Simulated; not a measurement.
# Dielectric response of GaP (110) films, part 6 of 7

How well do thin zincblende GaP (110) films screen a perpendicular field?

Plane-wave DFT, PBE, built-in PAW (the session's first sound run).

So far, gap on the k-mesh (eV): step 2 (relaxing the film, 10 atoms, units 5) 0.972; step 31 (single point, 24 atoms, units 12, field -0.05 V/Å) 1.03; step 33 (relaxing in the field, 24 atoms, units 12, field 0.05 V/Å) 1.04; step 34 (field on, atoms free, 24 atoms, units 12, field -0.05 V/Å) 1.04; step 36 (relaxing the film, 32 atoms, units 16) 1.08.

### 37. Comparing the runs

Times are for 16 threads of Arm Neoverse V2, shared host. Results by setting:

| no. | units | gap by band count (eV) | ionisation energy, upper face (eV) | electron affinity, upper face (eV) | time | memory (GiB) |
| --- | --- | --- | --- | --- | --- | --- |
| 1 | 5 | 0.9722 | 5.257 | 4.285 | 24 s | 2.5 |
| 2 | 6 | 1.132 | 5.252 | 4.121 | 36 s | 3.1 |
| 3 | 8 | 1.099 | 5.233 | 4.134 | 57 s | 4.4 |
| 4 | 9 | 1.066 | 5.226 | 4.160 | 78 s | 5.2 |
| 5 | 12 | 1.083 | 5.220 | 4.137 | 2.1 min | 7.8 |
| 6 | 16 | 1.079 | 5.217 | 4.138 | 3.8 min | 12 |

The valence density, planar mean (5) oscillates, so the rows of the table below give means over windows of 1 Å about each position, cut where the curve ends. Its maxima inside the range that stand out by 2 % of the span (Å: e/Å³): 9.3: 0.938, 10.9: 0.977, 12.9: 0.976, 14.9: 0.977, 16.4: 0.938. Its minima: 10.0: 0.245, 11.9: 0.190, 13.9: 0.190, 15.7: 0.245.

The runs together. Valence density, planar mean against z; means over each step:

| z (Å) | 5 (e/Å³) | 6 (e/Å³) | 8 (e/Å³) | 9 (e/Å³) | 12 (e/Å³) | 16 (e/Å³) |
| --- | --- | --- | --- | --- | --- | --- |
| 5 | 4.0e-5 | 4.3e-5 | 4.7e-5 | 4.9e-5 | 5.6e-5 | 6.5e-5 |
| 6 | 6.7e-4 | 7.3e-4 | 7.8e-4 | 8.2e-4 | 9.4e-4 | 0.00109 |
| 7 | 0.0114 | 0.0123 | 0.0131 | 0.0137 | 0.0156 | 0.0182 |
| 8 | 0.105 | 0.108 | 0.113 | 0.115 | 0.122 | 0.132 |
| 9 | 0.525 | 0.522 | 0.541 | 0.549 | 0.573 | 0.590 |
| 10 | 0.381 | 0.398 | 0.391 | 0.387 | 0.386 | 0.400 |
| 11 | 0.616 | 0.599 | 0.590 | 0.586 | 0.565 | 0.533 |
| 12 | 0.244 | 0.243 | 0.253 | 0.258 | 0.274 | 0.298 |
| 13 | 0.617 | 0.618 | 0.610 | 0.603 | 0.588 | 0.564 |
| 14 | 0.239 | 0.283 | 0.285 | 0.290 | 0.314 | 0.346 |
| 15 | 0.633 | 0.583 | 0.582 | 0.580 | 0.553 | 0.520 |
| 16 | 0.525 | 0.249 | 0.289 | 0.305 | 0.323 | 0.359 |
| 17 | 0.319 | 0.625 | 0.577 | 0.560 | 0.543 | 0.509 |
| 18 | 0.0647 | 0.558 | 0.334 | 0.320 | 0.354 | 0.394 |
| 19 | 0.00500 | 0.277 | 0.530 | 0.549 | 0.511 | 0.471 |
| 20 | 2.9e-4 | 0.0585 | 0.293 | 0.366 | 0.378 | 0.420 |
| 21 | 1.8e-5 | 0.00438 | 0.586 | 0.497 | 0.487 | 0.445 |
| 22 | 1.1e-6 | 2.6e-4 | 0.594 | 0.324 | 0.415 | 0.454 |
| 23 | 0 | 1.6e-5 | 0.225 | 0.559 | 0.451 | 0.414 |
| 24 | 0 | 0 | 0.0458 | 0.606 | 0.430 | 0.480 |
| 25 | 0 | 0 | 0.00317 | 0.204 | 0.436 | 0.386 |

### 38. Single point on the relaxed film, 32 atoms, units 16

The next thickness, treated alike, so that differences show the interior and the faces cancel.

The input, input.yaml:

```yaml
crystal:
  lattice:
    - [3.85373196, 0.0, 0.0]
    - [0.0, 5.45, 0.0]
    - [0.0, 0.0, 46.902989681]
  atoms:
    - { symbol: Ga, position: [0.5, 0.5628229358, 0.1959234597] }
    - { symbol: P, position: [0.0, 0.7738082663, 0.1823679271] }
    - { symbol: Ga, position: [0.0, -0.0107294947, 0.2269485542] }
    - { symbol: P, position: [0.5, 0.2424448227, 0.2292224809] }
    - { symbol: Ga, position: [0.5, 0.4936713784, 0.2711084492] }
    - { symbol: P, position: [0.0, 0.7474491814, 0.2699647872] }
    - { symbol: Ga, position: [0.0, -0.0077525992, 0.3119561638] }
    - { symbol: P, position: [0.5, 0.2445342868, 0.3125249506] }
    - { symbol: Ga, position: [0.5, 0.4934179648, 0.3541310455] }
    - { symbol: P, position: [0.0, 0.7454656313, 0.353869905] }
    - { symbol: Ga, position: [0.0, -0.0069531527, 0.3956353508] }
    - { symbol: P, position: [0.5, 0.2451392092, 0.3957717673] }
    - { symbol: Ga, position: [0.5, 0.4931397904, 0.4374683269] }
    - { symbol: P, position: [0.0, 0.7452480983, 0.4373858729] }
    - { symbol: Ga, position: [0.0, -0.0069055008, 0.4791105942] }
    - { symbol: P, position: [0.5, 0.2451994845, 0.479170096] }
    - { symbol: Ga, position: [0.5, 0.4930944937, 0.5208894069] }
    - { symbol: P, position: [0.0, 0.7451994782, 0.5208299026] }
    - { symbol: Ga, position: [0.0, -0.0068602274, 0.5625316742] }
    - { symbol: P, position: [0.5, 0.2452480813, 0.5626141257] }
    - { symbol: Ga, position: [0.5, 0.4930468189, 0.6043646506] }
    - { symbol: P, position: [0.0, 0.7451391807, 0.6042282314] }
    - { symbol: Ga, position: [0.0, -0.0065820718, 0.6458689557] }
    - { symbol: P, position: [0.5, 0.2454655956, 0.6461300944] }
    - { symbol: Ga, position: [0.5, 0.4922473603, 0.6880438379] }
    - { symbol: P, position: [0.0, 0.7445342444, 0.6874750487] }
    - { symbol: Ga, position: [0.0, -0.0063286676, 0.7288915521] }
    - { symbol: P, position: [0.5, 0.247449136, 0.7300352135] }
    - { symbol: Ga, position: [0.5, 0.4892704536, 0.7730514463] }
    - { symbol: P, position: [0.0, 0.742444759, 0.7707775182] }
    - { symbol: Ga, position: [0.0, 0.0628228628, 0.8040765389] }
    - { symbol: P, position: [0.5, 0.2738081997, 0.8176320716] }
kpoints:
  mp_grid: { grid: [8, 6, 1] }
hamiltonian:
  xc: pbe
scf:
  occupations: { method: fixed }
  convergence: { dr2_threshold: 1.0e-09 }
efield:
  axis: 3
  dipole_correction: true
  ramp_position: 0.97
  ramp_width: 0.06
output:
  eigenvalues: true
  dos: { projected: true, e_range: [-7, 7] }
  write_potential: true
  write_density: true
  volumetric_format: npy
checkpoint:
  write: end16.run
  compress: false
  write_wavefunctions: false
```

Run with:

```
$ dft run input.yaml --threads 16 --pin off --max-ram 32768MiB --backend cpu --events-out ev --progress --plain --runs-dir out
```

Numbers of over 12 decimals in the logs are rounded to 6 here.

Output:

```text
[...]
Crystal: 32 atoms, lattice volume = 985.096 Å³
Basis set: ecut = 420 eV, 19263 PW (Γ)
Bands: 176, of which v1, the nominal top of the filled ones, is band 144 counted from 1 (143 counted from 0)
Symmetry: 2 space group operations
k-points: 20 of 48 (time reversal used)
[...]
k-point 0: bands = [... 140 lower, 2.7948, 2.8044, 2.8611, 2.8922, 4.5340, 4.5656, 4.7112, 4.7193, ... 28 higher]
  k-point 1: bands = [... 140 lower, 2.5845, 2.5912, 2.5934, 2.6008, 4.4864, 4.6579, 4.8542, 5.0330, ... 28 higher]
  k-point 2: bands = [... 140 lower, 2.0710, 2.0819, 2.2385, 2.2463, 4.5419, 4.5874, 4.7908, 4.8636, ... 28 higher]
  k-point 19: bands = [... 140 lower, 1.7375, 1.7375, 2.0653, 2.0653, 4.3121, 4.3121, 4.7646, 4.7646, ... 28 higher]
[key lines of the parts left out:]
SCF converged after 12 iterations
Free energy (F): -72630.894593 eV
Fermi energy:    2.892198 eV
Dipole field:    D = 0.000002 V/Å  (p = 0.000011 e·Å, saw-weighted, corrected)
Work function:   Φ+ = 5.2166 eV   Φ− = 5.2167 eV
```

Elapsed: 62 s, on 16 threads of Arm Neoverse V2, shared host; peak memory 12 GiB; 16 min of CPU time.

Running mean over 1.927 Å of the planar mean; the ramp of the sawtooth is left out. Electron's electrostatic potential energy less the highest filled level against z:

| z (Å) | electron's electrostatic potential energy less the highest filled level (eV) |
| --- | --- |
| 4 | 5.22 |
| 5 | 5.21 |
| 6 | 5.17 |
| 7 | 4.40 |
| 8 | -0.0631 |
| 9 | -3.08 |
| 10 | -3.96 |
| 11 | -3.74 |
| 12 | -3.40 |
| 13 | -3.53 |
| 14 | -3.48 |
| 15 | -3.55 |
| 16 | -3.51 |
| 17 | -3.54 |
| 18 | -3.52 |
| 19 | -3.54 |
| 20 | -3.53 |
| 21 | -3.53 |
| 22 | -3.53 |
| 23 | -3.53 |
| 24 | -3.54 |
| 25 | -3.52 |
| 26 | -3.55 |
| 27 | -3.51 |
| 28 | -3.56 |
| 29 | -3.50 |
| 30 | -3.56 |
| 31 | -3.50 |
| 32 | -3.57 |
| 33 | -3.46 |
| 34 | -3.54 |
| 35 | -3.40 |
| 36 | -3.83 |
| 37 | -3.86 |
| 38 | -2.94 |
| 39 | 0.426 |
| 40 | 4.59 |
| 41 | 5.18 |
| 42 | 5.21 |
| 43 | 5.22 |

The gap is 1.08 eV, with the valence edge 5.22 eV and the conduction edge 4.14 eV under the upper vacuum level.

### 39. Atoms held, 32 atoms, units 16, field 0.05 V/Å

input.yaml, as its differences from that of step 38:

```diff
@@ -44,3 +44,3 @@
   occupations: { method: fixed }
-  convergence: { dr2_threshold: 1.0e-09 }
+  convergence: { dr2_threshold: 1.0e-10 }
 efield:
@@ -50,5 +50,4 @@
   ramp_width: 0.06
+  amplitude: 0.05
 output:
-  eigenvalues: true
-  dos: { projected: true, e_range: [-7, 7] }
   write_potential: true
@@ -56,5 +55 @@
   volumetric_format: npy
-checkpoint:
-  write: end16.run
-  compress: false
-  write_wavefunctions: false
```

Output:

```text
[...]
Crystal: 32 atoms, lattice volume = 985.096 Å³
Basis set: ecut = 420 eV, 19263 PW (Γ)
Bands: 176, of which v1, the nominal top of the filled ones, is band 144 counted from 1 (143 counted from 0)
Symmetry: 2 space group operations
k-points: 20 of 48 (time reversal used)
[...]
k-point 0: bands = [... 140 lower, 2.7892, 2.8104, 2.8529, 2.9145, 4.5189, 4.5694, 4.6790, 4.7456, ... 28 higher]
  k-point 1: bands = [... 140 lower, 2.5720, 2.5779, 2.6242, 2.6317, 4.4777, 4.6598, 4.8555, 4.9888, ... 28 higher]
  k-point 2: bands = [... 140 lower, 2.0902, 2.1300, 2.1886, 2.2978, 4.5075, 4.6185, 4.7861, 4.8550, ... 28 higher]
  k-point 19: bands = [... 140 lower, 1.7235, 1.7661, 2.0059, 2.1252, 4.2637, 4.3574, 4.7575, 4.7712, ... 28 higher]
[key lines of the parts left out:]
SCF converged after 16 iterations
Free energy (F): -72630.898816 eV
Fermi energy:    2.914496 eV
Dipole field:    D = 0.031028 V/Å  (p = 0.168918 e·Å, saw-weighted, corrected)
```

It took 64 s on 16 threads; peak memory 12 GiB; 17 min of CPU time.

The dipole is 0.169 e·Å, and the gap on the mesh 0.995 eV.

### 40. Atoms held, 32 atoms, units 16, field -0.05 V/Å

input.yaml, as its differences from that of step 39:

```diff
@@ -50,3 +50,3 @@
   ramp_width: 0.06
-  amplitude: 0.05
+  amplitude: -0.05
 output:
```

Output:

```text
[...]
Crystal: 32 atoms, lattice volume = 985.096 Å³
Basis set: ecut = 420 eV, 19263 PW (Γ)
Bands: 176, of which v1, the nominal top of the filled ones, is band 144 counted from 1 (143 counted from 0)
Symmetry: 2 space group operations
k-points: 20 of 48 (time reversal used)
[...]
k-point 0: bands = [... 140 lower, 2.7892, 2.8104, 2.8529, 2.9145, 4.5189, 4.5694, 4.6790, 4.7456, ... 28 higher]
  k-point 1: bands = [... 140 lower, 2.5720, 2.5779, 2.6242, 2.6317, 4.4777, 4.6598, 4.8555, 4.9888, ... 28 higher]
  k-point 2: bands = [... 140 lower, 2.0902, 2.1300, 2.1886, 2.2978, 4.5075, 4.6185, 4.7861, 4.8550, ... 28 higher]
  k-point 19: bands = [... 140 lower, 1.7235, 1.7661, 2.0059, 2.1252, 4.2637, 4.3574, 4.7575, 4.7712, ... 28 higher]
[key lines of the parts left out:]
SCF converged after 16 iterations
Free energy (F): -72630.898816 eV
Fermi energy:    2.914496 eV
Dipole field:    D = -0.031028 V/Å  (p = -0.168918 e·Å, saw-weighted, corrected)
```

Run time: 64 s. Hardware: 16 threads; peak memory 12 GiB.

The dipole is -0.169 e·Å, and the gap on the mesh 0.995 eV.

### 41. Response with the atoms held, 32 atoms, units 16

This step: plane-wave DFT, PBE, built-in PAW; response to a field along the normal, atoms held.

Local field over the applied field, running mean. From the potentials at -0.05 and 0.05 V/Å; running mean over 1.927 Å, taken twice. The local field over applied field by z:

| z (Å) | local field over applied field |
| --- | --- |
| 4 | 0.998 |
| 5 | 0.987 |
| 6 | 0.919 |
| 7 | 0.704 |
| 8 | 0.379 |
| 9 | 0.143 |
| 10 | 0.0781 |
| 11 | 0.0861 |
| 12 | 0.0893 |
| 13 | 0.0883 |
| 14 | 0.0907 |
| 15 | 0.0928 |
| 16 | 0.0930 |
| 17 | 0.0930 |
| 18 | 0.0934 |
| 19 | 0.0935 |
| 20 | 0.0935 |
| 21 | 0.0936 |
| 22 | 0.0936 |
| 23 | 0.0936 |
| 24 | 0.0936 |
| 25 | 0.0936 |
| 26 | 0.0936 |
| 27 | 0.0935 |
| 28 | 0.0935 |
| 29 | 0.0933 |
| 30 | 0.0930 |
| 31 | 0.0930 |
| 32 | 0.0927 |
| 33 | 0.0904 |
| 34 | 0.0882 |
| 35 | 0.0894 |
| 36 | 0.0851 |
| 37 | 0.0791 |
| 38 | 0.158 |
| 39 | 0.410 |
| 40 | 0.732 |
| 41 | 0.930 |
| 42 | 0.989 |

The induced dipole is that of a conductor 29.11 Å thick.

### 42. Electronic ε from the series

This step: plane-wave DFT, PBE, built-in PAW; permittivity from the thickness series, atoms held.

Each added layer adds t(1 − 1/ε) to the dipole term, so the slope against thickness gives ε without a choice of where the film ends.

This step gave:

```
slope                : 0.9063
intercept of the fit : 2.103 Å
ε of the interior    : 10.67
```

The equivalent conductor thickness by distance between the outer atoms:

| distance between the outer atoms (Å) | equivalent conductor thickness (Å) |
| --- | --- |
| 8.26 | 9.59 |
| 10.24 | 11.4 |
| 14.15 | 14.9 |
| 16.10 | 16.7 |
| 21.97 | 22.0 |
| 29.80 | 29.1 |

By hand, from the thinnest and the thickest film: slope = (29.106 − 9.588) / (29.796 − 8.260) = 0.906, so ε = 1/(1 − 0.906) = 10.7.

### 43. Static ε from the series

This step: plane-wave DFT, PBE, built-in PAW; permittivity from the thickness series, atoms relaxed.

The same fit for the relaxed films. The nearer its slope lies to 1, the more ε hangs on small errors.

This step gave:

```
slope                : 0.9224
intercept of the fit : 2.126 Å
ε of the interior    : 12.89
```

The equivalent conductor thickness by distance between the outer atoms:

| distance between the outer atoms (Å) | equivalent conductor thickness (Å) |
| --- | --- |
| 8.26 | 9.75 |
| 14.15 | 15.2 |
| 21.97 | 22.4 |

By hand, from the thinnest and the thickest film: slope = (22.396 − 9.748) / (21.973 − 8.261) = 0.922, so ε = 1/(1 − 0.922) = 12.9. One nm of such a film has the capacitance of 3.9/12.9 = 0.30 nm of SiO₂ (its equivalent oxide thickness).

### 44. The bulk crystal

This step: plane-wave DFT, PBE, built-in PAW.

System of this step: zincblende GaP. The structure is cubic, space group F-43m (No. 216). Conventional cell: a = 5.450 Å, b = 5.450 Å, c = 5.450 Å, α = 90.00°, β = 90.00°, γ = 90.00°. Nearest to Ga lie 4 P at 2.36 Å. Nearest to P lie 4 Ga at 2.36 Å. Farther neighbours are not listed.

Band edges are better read in the bulk than in a thin slab, where confinement and surface states shift them. The bulk run gives them against its mean potential.

The input, input.yaml:

```yaml
crystal:
  lattice:
    - [0.0, 2.725, 2.725]
    - [2.725, 0.0, 2.725]
    - [2.725, 2.725, 0.0]
  atoms:
    - { symbol: Ga, position: [0.0, 0.0, 0.0] }
    - { symbol: P, position: [0.25, 0.25, 0.25] }
kpoints:
  mp_grid: { grid: [10, 10, 10] }
  band_path: { path: [VBM, CBM], npoints: 1 }
hamiltonian:
  xc: pbe
scf:
  occupations: { method: fixed }
  convergence: { dr2_threshold: 1.0e-09 }
output:
  eigenvalues: true
checkpoint:
  write: bulk.run
  compress: false
  write_wavefunctions: false
```

Output:

```text
[...]
Crystal: 2 atoms, lattice volume = 40.470 Å³
Basis set: ecut = 420 eV, 749 PW (Γ)
Bands: 13, of which v1, the nominal top of the filled ones, is band 9 counted from 1 (8 counted from 0)
Symmetry: 24 space group operations
[...]
k-points: 47 of 1000 (time reversal used)
[...]
SCF iter   1: F=—  HF=-4539.550749 eV  |F-HF|=—  |Δ(HF+E_count)|=         —  Δρ=1.61e-3  dr2=1.44e-3  ethr=1.77e-3  ⟨swp⟩=5.0  Hψ=3229  notcnv=0  defer=85
[...]
SCF iter   8: F=-4539.549709 eV  HF=-4539.549709 eV  |F-HF|=8.73e-11  |Δ(HF+E_count)|=  8.31e-10  Δρ=6.33e-7  dr2=7.80e-11  ethr=5.56e-12  ⟨swp⟩=5.9  Hψ=2710  notcnv=0
SCF 1 converged in 8 iterations: F = -4539.549709 eV  dr2 = 7.80e-11
[...]
SCF converged after 8 iterations
Free energy (F): -4539.549709 eV
[...]
Internal energy: -4539.549709 eV  (E = F + TS)
E sigma→0 (E₀):  -4539.549709 eV
Fermi energy:    7.088194 eV
[...]
--- Band table (eV; the first three rows and the last of 47) ---
  k-point 0: bands = [... 5 lower, -5.4060, 7.0882, 7.0882, 7.0882, 8.9191, 10.9740, 10.9740, 10.9740]
  k-point 1: bands = [... 5 lower, -5.2757, 5.9044, 6.9337, 6.9337, 9.4874, 11.2106, 11.2106, 11.3002]
  k-point 2: bands = [... 5 lower, -4.8983, 4.0960, 6.5987, 6.5987, 9.4143, 11.6688, 11.6688, 12.6289]
  k-point 46: bands = [... 5 lower, -2.3562, 0.5176, 3.5880, 3.7263, 11.1753, 11.3383, 13.8957, 13.9141]
```

It took 0.82 s on 16 threads; peak memory 0.4 GiB.

Numbers from this step:

```
gap on the k-mesh                  : 1.605 eV
gap along the path                 : 1.592 eV
smallest direct gap along the path : 1.831 eV
gap, the smaller of path and mesh  : 1.592 eV
```

The gap is 1.59 eV.

### 45. Band edges against the vacuum, levels PBE

This step: plane-wave DFT, PBE, built-in PAW; band edges against the vacuum, bulk levels by PBE.

System of this step: GaP (110), 16 units. The cell holds 32 atoms: 16 Ga and 16 P. Its edges and angles: a = 3.854 Å, b = 5.450 Å, c = 46.903 Å, α = 90.0°, β = 90.0°, γ = 90.0°. It derives from GaP (zincblende GaP). Vacuum lies along c.

The averaged potential in the middle of the thickest slab ties the bulk's levels to the vacuum level.

The input, align.yaml:

```yaml
surface:
  bulk: { run: bulk.run }
  slab: { run: end16.run, axis: 3 }
  face: plus
  period: 1.92687
```

Run with:

```
$ dft align-bands align.yaml -- --threads 16 --pin off
```

Output:

```text
plus face
ionisation energy 5.112 eV
electron affinity 3.520 eV
  bulk: levels by pbe on the potential of pbe; from 22.49 to 24.41 Å its average varies by 0.1076 eV and climbs by -0.0000; the bulk's density to 1.55 % (its layers are strained against the bulk's: take a thicker slab or side, or run the bulk at their strain)
  vacuum: slopes by 0.0000 eV/Å; line-up 8.7507 eV
  the slab's own level stands -0.105 eV from the bulk's
  of the slab's run: its band edges are its mesh's, and a band can turn off it. A run with kpoints.band_path: { path: [VBM, CBM], npoints: 1 } finds the zone's; the potential's macroscopic average varies by 0.1076 eV from 22.488 to 24.415 Å, more than 0.03 eV: the crystal is too thin there to have an interior, or the window reaches out of it, or the period is not the layers'
```

It took 0.06 s on 16 threads.

Numbers from this step:

```
ionisation energy : 5.112 eV
electron affinity : 3.520 eV
slab level shift  : -0.1047 eV
```

Check by hand: ionisation energy less affinity, 5.11 − (3.52) = 1.59 eV, is the bulk gap at this level.

The program warns that the averaged potential varies by 0.11 eV in the slab's middle, which these edges carry as an error.

### 46. The bulk with HSE06, k-mesh 6×6×6

This step: plane-wave DFT, HSE06, built-in PAW.

System of this step: zincblende GaP. The structure is cubic, space group F-43m (No. 216). The conventional cell has a = 5.450 Å, b = 5.450 Å, c = 5.450 Å, α = 90.00°, β = 90.00°, γ = 90.00°. Ga has 4 P at 2.36 Å nearest. P has 4 Ga at 2.36 Å nearest. Farther neighbours are not listed.

A hybrid functional removes part of the gap error, and is affordable in the small bulk cell.

input.yaml, the sections that differ from step 44:

```yaml
kpoints:
  mp_grid: { grid: [6, 6, 6] }
hamiltonian:
  xc: hse06
scf:
  occupations: { method: fixed }
  convergence: { dr2_threshold: 1.0e-08 }
checkpoint:
  write: bulk-hse.run
  compress: false
  write_wavefunctions: false
# crystal, output: as in step 44
```

Run with:

```
$ dft run input.yaml --threads 16 --pin off --max-ram 32768MiB --backend cpu --events-out ev --progress --plain --runs-dir out
```

Output:

```text
[...]
davidson cushion auto → on  (no smearing: the cushion is to keep the highest requested band from converging to the state above it; pin scf.eigensolver.cushion to override)
Crystal: 2 atoms, lattice volume = 40.470 Å³
Basis set: ecut = 420 eV, 749 PW (Γ)
Bands: 13, of which v1, the nominal top of the filled ones, is band 9 counted from 1 (8 counted from 0)
Symmetry: 24 space group operations
[...]
k-points: 16 of 216 (time reversal used)
[...]
SCF iter   1: F=—  HF=-4539.532368 eV  |F-HF|=—  |Δ(HF+E_count)|=         —  Δρ=1.34e-3  dr2=1.24e-3  ethr=1.77e-3  ⟨swp⟩=6.5  Hψ=943  notcnv=0
[...]
SCF iter   2: F=-4539.532390 eV  HF=-4539.532400 eV  |F-HF|=9.98e-6  |Δ(HF+E_count)|=   3.15e-5  Δρ=4.84e-4  dr2=1.13e-4  ethr=6.28e-7  ⟨swp⟩=2.2  Hψ=1235  notcnv=0
SCF 1 stopped early in 2 iterations: F = -4539.532390 eV  dr2 = 1.13e-4
[...]
Exchange kernel: α = 0.2500, screened, ω = 0.2079 Å⁻¹, Wigner–Seitz truncation, v(0) = 1046.4270 eV·Å³, q-mesh 6×6×6, nearest image of the exchange supercell L = 23.12 Å, pair-density grid 15×15×15, without the augmentation charges, whose exchange is taken in its separable form by FFT convolution over the k-point mesh (sized by the pseudopotential files, 24×24×24 at the most), smooth part of the exact exchange by density-matrix convolution
Frozen-core exchange: fock
SCF iter   1: F=—  HF=-4540.605878 eV  |F-HF|=—  |Δ(HF+E_count)|=         —  Δρ=1.28e-2  dr2=2.64e-2  ethr=6.27e-6  ⟨swp⟩=6.0  Hψ=1043  notcnv=0
[...]
SCF iter   7: F=-4540.599268 eV  HF=-4540.599268 eV  |F-HF|=1.76e-8  |Δ(HF+E_count)|=   5.68e-6  Δρ=1.81e-5  dr2=1.33e-7  ethr=2.18e-8  ⟨swp⟩=4.0  Hψ=698  notcnv=0
SCF 2 stopped early in 7 iterations: F = -4540.599268 eV  dr2 = 1.33e-7
[...]
hybrid outer 1: dexx = +7.935e-3 eV, tail = 2.23e-5 eV
[...]
Frozen-core exchange: fock
SCF iter   1: F=—  HF=-4540.599136 eV  |F-HF|=—  |Δ(HF+E_count)|=         —  Δρ=5.19e-5  dr2=1.63e-6  ethr=6.20e-7  ⟨swp⟩=3.0  Hψ=526  notcnv=0
[...]
SCF iter   4: F=-4540.599137 eV  HF=-4540.599137 eV  |F-HF|=2.52e-9  |Δ(HF+E_count)|=   1.27e-8  Δρ=1.18e-6  dr2=2.45e-9  ethr=1.33e-10  ⟨swp⟩=3.0  Hψ=678  notcnv=0
SCF 3 converged in 4 iterations: F = -4540.599137 eV  dr2 = 2.45e-9
hybrid outer 2: dexx = +5.734e-7 eV, tail = 2.74e-8 eV, Δε = 2.64e-3 eV (about 1.05e-4 eV left of the loop's levels)
hybrid SCF converged: 2 outer / 11 inner (+2 warm-up), last move |dexx| = 5.73e-7 eV, tail = 2.74e-8 eV
[...]
Free energy (F): -4540.599137 eV
Frozen-core exchange: fock
[...]
Internal energy: -4540.599137 eV  (E = F + TS)
E sigma→0 (E₀):  -4540.599137 eV
Fermi energy:    6.655989 eV
[...]
--- Band table (eV; the first three rows and the last of 16) ---
  k-point 0: bands = [... 5 lower, -7.1259, 6.6560, 6.6560, 6.6560, 9.4590, 11.4242, 11.4242, 11.4242]
  k-point 1: bands = [... 5 lower, -6.7445, 4.1444, 6.2623, 6.2623, 9.9893, 12.0114, 12.0114, 12.6393]
  k-point 2: bands = [... 5 lower, -5.7214, 1.0004, 5.6770, 5.6770, 9.4123, 12.3889, 12.3889, 15.3540]
  k-point 15: bands = [... 5 lower, -3.8499, -0.4969, 2.9791, 3.1277, 10.8814, 11.2008, 15.3304, 15.3418]
```

Wall time 2.1 s (16 threads); peak memory 1.2 GiB; 18 s of CPU time.

Numbers from this step:

| Quantity | Value |
| --- | --- |
| gap on the k-mesh | 2.289 eV |

The gap is 2.29 eV.

(Continued in part 7 of 7.)

[Logs are printed without paths, hosts, clocks, repeated set-up lines and the standing remarks that a program may print on its own settings, such as how far it seeks lower states.]

[Hosts, paths, dates, database ids (printed as entryN), source tags and the programs' standing remarks are cut or masked in the printed files.]

[Maps of the electrostatic potential energy from the program leave out the sawtooth potential of an applied field or a dipole correction, so their vacuum need not be flat; planar profiles and work functions include it.]
